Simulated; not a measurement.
# Germanene monolayer in a perpendicular field

Wanted: the out-of-plane response of the germanene monolayer. A positive field points along +c.

Program: an electronic-structure code. Level of theory: plane-wave DFT, PBE-D3(BJ), built-in PAW (set soft_1); PAW set soft_1. Results are calculated unless marked as measured.

## 1. The structure

The cell holds 2 atoms: 2 Ge. Cell: a = 4.060 Å, b = 4.060 Å, c = 32.390 Å, α = 90.0°, β = 90.0°, γ = 120.0°. Vacuum lies along c.

## 2. Relaxation

The starting cell is a guess, so the in-plane lattice and the atoms are relaxed first, with the slab cut off from its images along the normal.

Input file input.yaml:

```yaml
crystal:
  lattice:
    - [4.06, 0.0, 0.0]
    - [-2.03, 3.5160631394, 0.0]
    - [0.0, 0.0, 32.3899999992]
  atoms:
    - { symbol: Ge, position: [0.6666666667, 0.3333333333, 0.4893485644] }
    - { symbol: Ge, position: [0.3333333333, 0.6666666667, 0.5106514356] }
  periodic: [true, true, false]
kpoints:
  mp_grid: { grid: [12, 12, 1] }
hamiltonian:
  xc: pbe
  dispersion: d3bj
  pseudopotentials: { kind: paw, paw: { folder: soft_1 } }
scf:
  occupations: { method: fermi_dirac, width: 0.05 }
  convergence: { dr2_threshold: 1.0e-09 }
relax:
  f_tol: 0.004
  max_steps: 90
  cell: {}
output:
  write_potential: true
  write_density: true
  volumetric_format: npy
```

Command:

```bash
$ dft run input.yaml --threads 2 --pin off --max-ram 3072MiB --backend cpu --events-out ev --progress --plain --runs-dir out
```

Numbers of over 12 decimals in the logs are rounded to 6 here.

What it wrote:

```text
Warning: relax.cell: scf.convergence.dr2_threshold = 1e-9 eV is looser than the 1.75014723173e-10 eV advised for a relaxation that steers and ends on the stress (1e-10 eV for each atom of the cell: 2, times the square of relax.cell.stress_2d_tol = 0.05 N/m over 10.7 Å (the atoms' height at the walk's start and 5 Å past either face), 4.677e-2 GPa, over a crystal's default 0.05). What an SCF threshold leaves in a stress goes as its square root, and in the free energy as the threshold itself, and one threshold admits the most on a small cell: [figures from the program's tests cut] Set scf.convergence.dr2_threshold to 1.75014723173e-10 eV or tighter. [rest of the remark cut]
Engine: dft, aarch64-unknown-linux-gnu
Pseudopotentials: kind: paw
Pseudopotential: Ge, paw, valence charge 14, recommended cutoff 420 eV (normal), soft_1/Ge.paw
Functional definition: PBE
  parameter kappa = 0.804
  parameter beta = 0.066725
  exchange = pbe_x(kappa = kappa, mu = beta*pi^2/3)
  correlation = pbe_c(beta = beta)
Crystal: 2 atoms, lattice volume = 462.374 Å³
Basis set: ecut = 420 eV, 9025 PW (Γ), exchange–correlation on 60×60×450 points (8 copies of the dense FFT grid, shifted against one another)
Bands: 18, of which v1, the nominal top of the filled ones, is band 14 counted from 1 (13 counted from 0)
Symmetry: 12 space group operations
Space group: P-3m1 (ITA 164), of the structure as read, at distance tolerance 7.7e-5 Å
k-points: 19 of 144
Non-local potential: Ge, projectors of the file, l = 0: 2, l = 1: 2, l = 2: 3, l = 3: 1
PAW form: soft (Blöchl's): semilocal exchange-correlation on the pseudo side does not see the compensation charge
PAW one-centre angular grid: Ge, 590 points (default); XC on 64 Gauss nodes
Initial density: superposition of atomic densities (neutral atoms: chi_scale 0, normalization atom)
Initial wavefunctions: pseudopotential atomic-orbital guess
Functional: x = pbe(κ = 0.804, μ = 0.219515), c = pbe(β = 0.066725)
iter 1 solved again at ethr=1.82e-3 eV; its pass at ethr=3.10e-3 eV (dr2=5.11e-1 eV) is discarded
SCF iter   1: F=—  HF=-8589.451391 eV  |F-HF|=—  |Δ(HF+E_count)|=         —  Δρ=9.87e-3  dr2=5.15e-1  ethr=1.82e-3  ⟨swp⟩=1.5  Hψ=2790  notcnv=0
preconditioner: auto → LDOS  [insulator: Δε(μ)=0.518 eV  Ē_g=8.722 eV  σ=0.050 eV  W_gap=0.52  n_scr=16 (ndim 8)  ℏωp=4.9 eV  f_vac=0.828  D(μ)=0.30/eV (n_scr^D=2)  ε∞_Penn≈1.3  β→1.0]
SCF iter   2: F=—  HF=-8589.342982 eV  |F-HF|=—  |Δ(HF+E_count)|=   1.08e-1  Δρ=2.44e-3  dr2=4.40e-2  ethr=1.82e-3  ⟨swp⟩=4.5  Hψ=865  notcnv=0  defer=1
SCF iter   3: F=—  HF=-8589.326393 eV  |F-HF|=—  |Δ(HF+E_count)|=   1.66e-2  Δρ=5.53e-4  dr2=1.87e-3  ethr=1.57e-4  ⟨swp⟩=4.7  Hψ=904  notcnv=0
SCF iter   4: F=—  HF=-8589.325744 eV  |F-HF|=—  |Δ(HF+E_count)|=   6.49e-4  Δρ=6.79e-5  dr2=2.01e-5  ethr=6.66e-6  ⟨swp⟩=3.5  Hψ=750  notcnv=0
SCF iter   5: F=—  HF=-8589.325758 eV  |F-HF|=—  |Δ(HF+E_count)|=   1.40e-5  Δρ=2.97e-5  dr2=2.90e-6  ethr=7.19e-8  ⟨swp⟩=3.2  Hψ=814  notcnv=0
SCF iter   6: F=—  HF=-8589.325749 eV  |F-HF|=—  |Δ(HF+E_count)|=   9.03e-6  Δρ=5.65e-6  dr2=1.06e-7  ethr=1.03e-8  ⟨swp⟩=2.5  Hψ=663  notcnv=0
SCF iter   7: F=—  HF=-8589.325749 eV  |F-HF|=—  |Δ(HF+E_count)|=   2.50e-7  Δρ=1.20e-6  dr2=5.91e-9  ethr=3.78e-10  ⟨swp⟩=3.4  Hψ=608  notcnv=0
SCF iter   8: F=-8589.325749 eV  HF=-8589.325749 eV  |F-HF|=1.14e-9  |Δ(HF+E_count)|=   2.90e-8  Δρ=1.04e-7  dr2=3.99e-11  ethr=3.57e-12  ⟨swp⟩=10.8  Hψ=2281  notcnv=0
SCF 1 converged in 8 iterations: F = -8589.325749 eV  dr2 = 3.99e-11
  greatest PAW one-centre occupation: 0.998 electrons in one spin orbital (limit 2), on the Ge atom at site 1 (counted from 0), in its partial waves of l = 2
relax step   1: F+E_penalty+E_count = -8589.32574889 eV  Δ(F+E_penalty+E_count) = +0.000e0 eV  max|allowed force component| = 6.433e-2 eV/Å  Δτ_max = 0.0000 Å  P = -0.643 N/m  Ω = 462.374 Å³  fix = [c, alpha, beta]  reactions: c -0.000 N/m  (8 SCF iters, accepted)
Crystal: 2 atoms, lattice volume = 457.898 Å³
Basis set: ecut = 420 eV, 8989 PW (Γ), exchange–correlation on 60×60×450 points (8 copies of the dense FFT grid, shifted against one another)
Initial density: handed on by an earlier stage of this run
Initial wavefunctions: those handed on with the density
iter 1 solved again at ethr=8.68e-7 eV; its pass at ethr=3.10e-3 eV (dr2=2.43e-4 eV) is discarded
SCF iter   1: F=—  HF=-8589.330119 eV  |F-HF|=—  |Δ(HF+E_count)|=         —  Δρ=1.75e-4  dr2=2.68e-4  ethr=8.68e-7  ⟨swp⟩=3.3  Hψ=2357  notcnv=0
preconditioner: auto → LDOS  [metal: Δε(μ)=0.454 eV  Ē_g=8.454 eV  σ=0.050 eV  W_gap=0.50  n_scr=16 (ndim 8)  ℏωp=4.9 eV  f_vac=0.841  D(μ)=0.28/eV (n_scr^D=2)  β→1.0]
SCF iter   2: F=—  HF=-8589.330061 eV  |F-HF|=—  |Δ(HF+E_count)|=   5.77e-5  Δρ=9.38e-5  dr2=6.84e-5  ethr=8.68e-7  ⟨swp⟩=2.6  Hψ=643  notcnv=0
SCF iter   3: F=—  HF=-8589.330051 eV  |F-HF|=—  |Δ(HF+E_count)|=   9.90e-6  Δρ=1.74e-5  dr2=1.36e-6  ethr=2.44e-7  ⟨swp⟩=2.8  Hψ=624  notcnv=0
SCF iter   4: F=—  HF=-8589.330045 eV  |F-HF|=—  |Δ(HF+E_count)|=   6.06e-6  Δρ=4.12e-6  dr2=5.85e-8  ethr=4.86e-9  ⟨swp⟩=3.5  Hψ=797  notcnv=0
SCF iter   5: F=—  HF=-8589.330045 eV  |F-HF|=—  |Δ(HF+E_count)|=   5.20e-8  Δρ=1.09e-6  dr2=3.27e-9  ethr=2.09e-10  ⟨swp⟩=2.5  Hψ=718  notcnv=0
SCF iter   6: F=-8589.330045 eV  HF=-8589.330045 eV  |F-HF|=1.03e-9  |Δ(HF+E_count)|=   2.12e-8  Δρ=1.78e-7  dr2=8.75e-11  ethr=3.57e-12  ⟨swp⟩=10.1  Hψ=2195  notcnv=0
SCF 2 converged in 6 iterations: F = -8589.330045 eV  dr2 = 8.75e-11
relax step   2: F+E_penalty+E_count = -8589.33004534 eV  Δ(F+E_penalty+E_count) = -4.296e-3 eV  max|allowed force component| = 4.097e-2 eV/Å  Δτ_max = 0.0001 Å  P = -0.330 N/m  Ω = 457.898 Å³  energy of the carried Pulay correction = +7.160e-5 eV  fix = [c, alpha, beta]  reactions: c -0.000 N/m  (6 SCF iters, accepted)
Crystal: 2 atoms, lattice volume = 453.512 Å³
Basis set: ecut = 420 eV, 8905 PW (Γ), exchange–correlation on 60×60×450 points (8 copies of the dense FFT grid, shifted against one another)
iter 1 solved again at ethr=7.47e-7 eV; its pass at ethr=3.10e-3 eV (dr2=2.09e-4 eV) is discarded
SCF iter   1: F=—  HF=-8589.331601 eV  |F-HF|=—  |Δ(HF+E_count)|=         —  Δρ=2.00e-4  dr2=2.28e-4  ethr=7.47e-7  ⟨swp⟩=3.3  Hψ=2340  notcnv=0
preconditioner: auto → LDOS  [metal: Δε(μ)=0.455 eV  Ē_g=8.508 eV  σ=0.050 eV  W_gap=0.50  n_scr=16 (ndim 8)  ℏωp=4.9 eV  f_vac=0.841  D(μ)=0.28/eV (n_scr^D=2)  β→1.0]
SCF iter   2: F=—  HF=-8589.331574 eV  |F-HF|=—  |Δ(HF+E_count)|=   2.69e-5  Δρ=9.25e-5  dr2=5.76e-5  ethr=7.47e-7  ⟨swp⟩=2.5  Hψ=646  notcnv=0
SCF iter   3: F=—  HF=-8589.331564 eV  |F-HF|=—  |Δ(HF+E_count)|=   9.86e-6  Δρ=1.78e-5  dr2=1.40e-6  ethr=2.06e-7  ⟨swp⟩=2.8  Hψ=646  notcnv=0
SCF iter   4: F=—  HF=-8589.331555 eV  |F-HF|=—  |Δ(HF+E_count)|=   9.76e-6  Δρ=4.18e-6  dr2=5.87e-8  ethr=4.99e-9  ⟨swp⟩=3.3  Hψ=777  notcnv=0
SCF iter   5: F=—  HF=-8589.331555 eV  |F-HF|=—  |Δ(HF+E_count)|=   9.71e-8  Δρ=9.54e-7  dr2=2.60e-9  ethr=2.10e-10  ⟨swp⟩=2.6  Hψ=757  notcnv=0
SCF iter   6: F=-8589.331555 eV  HF=-8589.331555 eV  |F-HF|=5.06e-10  |Δ(HF+E_count)|=   1.13e-8  Δρ=1.30e-7  dr2=4.89e-11  ethr=3.57e-12  ⟨swp⟩=10.2  Hψ=2203  notcnv=0
SCF 3 converged in 6 iterations: F = -8589.331555 eV  dr2 = 4.89e-11
relax step   3: F+E_penalty+E_count = -8589.33155459 eV  Δ(F+E_penalty+E_count) = -1.509e-3 eV  max|allowed force component| = 1.243e-2 eV/Å  Δτ_max = 0.0038 Å  P = +0.020 N/m  Ω = 453.512 Å³  energy of the carried Pulay correction = +1.424e-4 eV  fix = [c, alpha, beta]  reactions: c +0.000 N/m  (6 SCF iters, accepted)
[...]
relax step   4: F+E_penalty+E_count = -8589.33157386 eV  Δ(F+E_penalty+E_count) = -1.927e-5 eV  max|allowed force component| = 2.087e-3 eV/Å  Δτ_max = 0.0018 Å  P = +0.001 N/m  Ω = 453.612 Å³  energy of the carried Pulay correction = +1.408e-4 eV  fix = [c, alpha, beta]  reactions: c +0.000 N/m  (5 SCF iters, accepted)
Basis set: ecut = 420 eV, 8905 PW (Γ), exchange–correlation on 54×54×450 points (8 copies of the dense FFT grid, shifted against one another)
Initial wavefunctions: pseudopotential atomic-orbital guess (no wavefunctions were taken with the density)
iter 1 solved again at ethr=1.51e-7 eV; its pass at ethr=3.10e-3 eV (dr2=4.22e-5 eV) is discarded
SCF iter   1: F=—  HF=-8589.331461 eV  |F-HF|=—  |Δ(HF+E_count)|=         —  Δρ=5.04e-6  dr2=2.92e-8  ethr=1.51e-7  ⟨swp⟩=5.1  Hψ=3437  notcnv=0
preconditioner: auto → LDOS  [metal: Δε(μ)=0.498 eV  Ē_g=8.484 eV  σ=0.050 eV  W_gap=0.50  n_scr=16 (ndim 8)  ℏωp=4.9 eV  f_vac=0.842  D(μ)=0.28/eV (n_scr^D=2)  β→1.0]
SCF iter   2: F=—  HF=-8589.331437 eV  |F-HF|=—  |Δ(HF+E_count)|=   2.42e-5  Δρ=1.69e-6  dr2=1.02e-8  ethr=1.04e-10  ⟨swp⟩=4.0  Hψ=928  notcnv=0
SCF iter   3: F=—  HF=-8589.331437 eV  |F-HF|=—  |Δ(HF+E_count)|=   9.98e-9  Δρ=6.15e-7  dr2=1.24e-9  ethr=3.63e-11  ⟨swp⟩=2.1  Hψ=611  notcnv=0
SCF iter   4: F=-8589.331437 eV  HF=-8589.331437 eV  |F-HF|=6.35e-10  |Δ(HF+E_count)|=   1.79e-9  Δρ=1.20e-7  dr2=5.41e-11  ethr=3.57e-12  ⟨swp⟩=14.9  Hψ=2628  notcnv=0
SCF 5 converged in 4 iterations: F = -8589.331437 eV  dr2 = 5.41e-11
relax step   5: F+E_penalty+E_count = -8589.33143675 eV  Δ(F+E_penalty+E_count) = +1.371e-4 eV  max|allowed force component| = 2.057e-3 eV/Å  Δτ_max = 0.0000 Å  P = +0.001 N/m  Ω = 453.612 Å³  fix = [c, alpha, beta]  reactions: c +0.000 N/m  stress off target by 6.09e-4 N/m on what of the cell is left free  SCF on the basis re-selected at this cell (its energy is not comparable with the rows above)  (4 SCF iters)
basis re-selected at this cell: Δ(F+E_penalty+E_count) = +1.371e-4 eV, ΔP = -0.001 N/m vs the last step (what re-selecting the basis moved, of the pressure what is left beyond the Pulay correction that the steps carried, after the strain that the cell walked since its last selection, with what the two solves' SCF thresholds leave and, on support functions, any second-order correction that the steps lacked; it is no measure of the basis error at this ecutwfc). The dense FFT grid was sized anew with the basis: this SCF ran on 27×27×225 points, the steps before it on 30×30×225, so part of this shift can come from that change (see relax.cell in the input reference). [rest of the remark cut]
WARN: The output density's exchange-correlation potential varies sharply where the density is thin. Do not read a vacuum level from v_tot or v_xc, or from such a field of the output density. On a cell that repeats whose density bears no net charge and no dipole along the vacuum's axis use v_es (v_loc + v_h of the components); under efield.dipole_correction with no amplitude use v_es + v_field, which holds any externa [...]
SCF converged after 4 iterations
Free energy (F): -8589.331437 eV
Harris-Foulkes:  -8589.331437 eV  (|F-HF|=6.35e-10)
Internal energy: -8589.329501 eV  (E = F + TS)
E sigma→0 (E₀):  -8589.330469 eV
Entropy (-TS):   -0.001936 eV (-0.968 meV/atom)
Fermi energy:    -4.465238 eV
--- Per-component energies (eV) ---
  E_band       = -651.603078
  E_kinetic    = 183.088545
  E_local      = -41998.318940  (includes V_loc(G=0)·N_el)
  E_nonlocal   = 432.014305
  E_hartree    = 20717.779192
  E_xc         = -142.085467
  E_vxc        = -128.249188  (∫ρ·V_xc dr)
  E_paw        = -4022.556924  (= ΣΔE_a)
  E_vpaw       = -575.696444  (= ΣTr[D̂ρ^β])
  E_aug_tail   = 0.000032  (compensation charges beyond the density's cutoff)
  E_ewald      = 16241.058203
  E_disp       = -0.308447  (pairwise vdW)
  E_smearing   = -0.001936  (= −TS)
  E_closure    = -0.000000  (closes the sum)
  Σ components = -8589.331437   (vs F -8589.331437, Δ=0.00e0)
--- Forces (eV/Å), atoms counted from 1 ---
  atom   1  Ge     0.00000000     0.00000000     0.00205712
  atom   2  Ge     0.00000000    -0.00000000    -0.00205712
  max |Σ_I F_I| component: 4.34e-19 eV/Å
--- 2D stress c σ (N/m, compression-positive) ---
        0.000609       0.000000      -0.000000
        0.000000       0.000609      -0.000000
       -0.000000      -0.000000       0.000000
  P = ½ c Tr σ = 0.0006 N/m
--- Band table (eV; the first three rows and the last of 19) ---
  k-point 0: bands = [... 10 lower, -15.7717, -7.9982, -4.8994, -4.8994, -3.8630, -2.1641, -0.5531, -0.5531]
  k-point 1: bands = [... 10 lower, -15.6950, -8.0485, -5.7673, -5.0601, -3.0017, -2.1273, -0.6502, -0.2607]
  k-point 2: bands = [... 10 lower, -15.4667, -8.4307, -6.5480, -5.4294, -2.4185, -2.0581, -0.3758, 0.0923]
  k-point 18: bands = [... 10 lower, -12.7004, -12.7004, -8.2069, -4.4652, -4.4652, -0.0549, 1.8718, 1.8718]
  the weakly bound empty levels are not read free of the cell's end (no_gap_told)
--- Relaxed structure (4 steps of the walk, 4 accepted, 1 SCFs on fresh bases) ---
  F+E_penalty+E_count = -8589.33143675 eV   max|allowed force component| = 2.057e-3 eV/Å   (the final SCF, on the basis selected at the relaxed cell)
  cell:  # Å, volume = 453.6123 Å³
    - [4.021348, 0, 0]
    - [-2.010674, 3.482589, 0]
    - [0, 0, 32.3899999992]
  atoms:
    - { symbol: Ge, position: [0.666667, 0.333333, 0.489412] }
    - { symbol: Ge, position: [0.333333, 0.666667, 0.510588] }
```

Wall time 21 s (2 threads of Arm Neoverse V1, shared host); peak memory 0.64 GiB.

The steps of the relaxation:

```
step  energy less that of the first step (eV)  largest force component (eV/Å)  volume (Å³)
   1                                   0.0000                          0.0643       462.37
   2                                  -0.0043                          0.0410       457.90
   3                                  -0.0058                          0.0124       453.51
   4                                  -0.0058                          0.0021       453.61
  5*                                  -0.0057                          0.0021       453.61
```

Relaxation steps marked * repeat the geometry before them on a plane-wave basis chosen anew for their cell, so energy and pressure can jump there.

The run keeps the 12 symmetry operations that it works with, so distortions that break them were not tested.

```
cell as run  before  after  change
      a (Å)   4.060  4.021  -1.0 %
      b (Å)   4.060  4.021  -1.0 %
```

Final coordinates:

```xyz
2
Lattice="4.0213 0.0000 0.0000 -2.0107 3.4826 0.0000 0.0000 0.0000 32.3900" Properties=species:S:1:pos:R:3
Ge    2.0107    1.1609   15.8520
Ge    0.0000    2.3217   16.5380
```

Numbers from this step:

```yaml
energy_at_zero_smearing: -8589.3305 eV
```

The lattice constant a goes from 4.060 to 4.021 Å.

(Part 1 of 2 ends here.)

[Logs are printed without paths, hosts, clocks, repeated set-up lines and the standing remarks that a program may print on its own settings, such as how far it seeks lower states.]

[Hosts, paths, dates, database ids (printed as entryN), source tags and the programs' standing remarks are cut or masked in the printed files.]

[Maps of the electrostatic potential energy from the program leave out the sawtooth potential of an applied field or a dipole correction, so their vacuum need not be flat; planar profiles and work functions include it.]
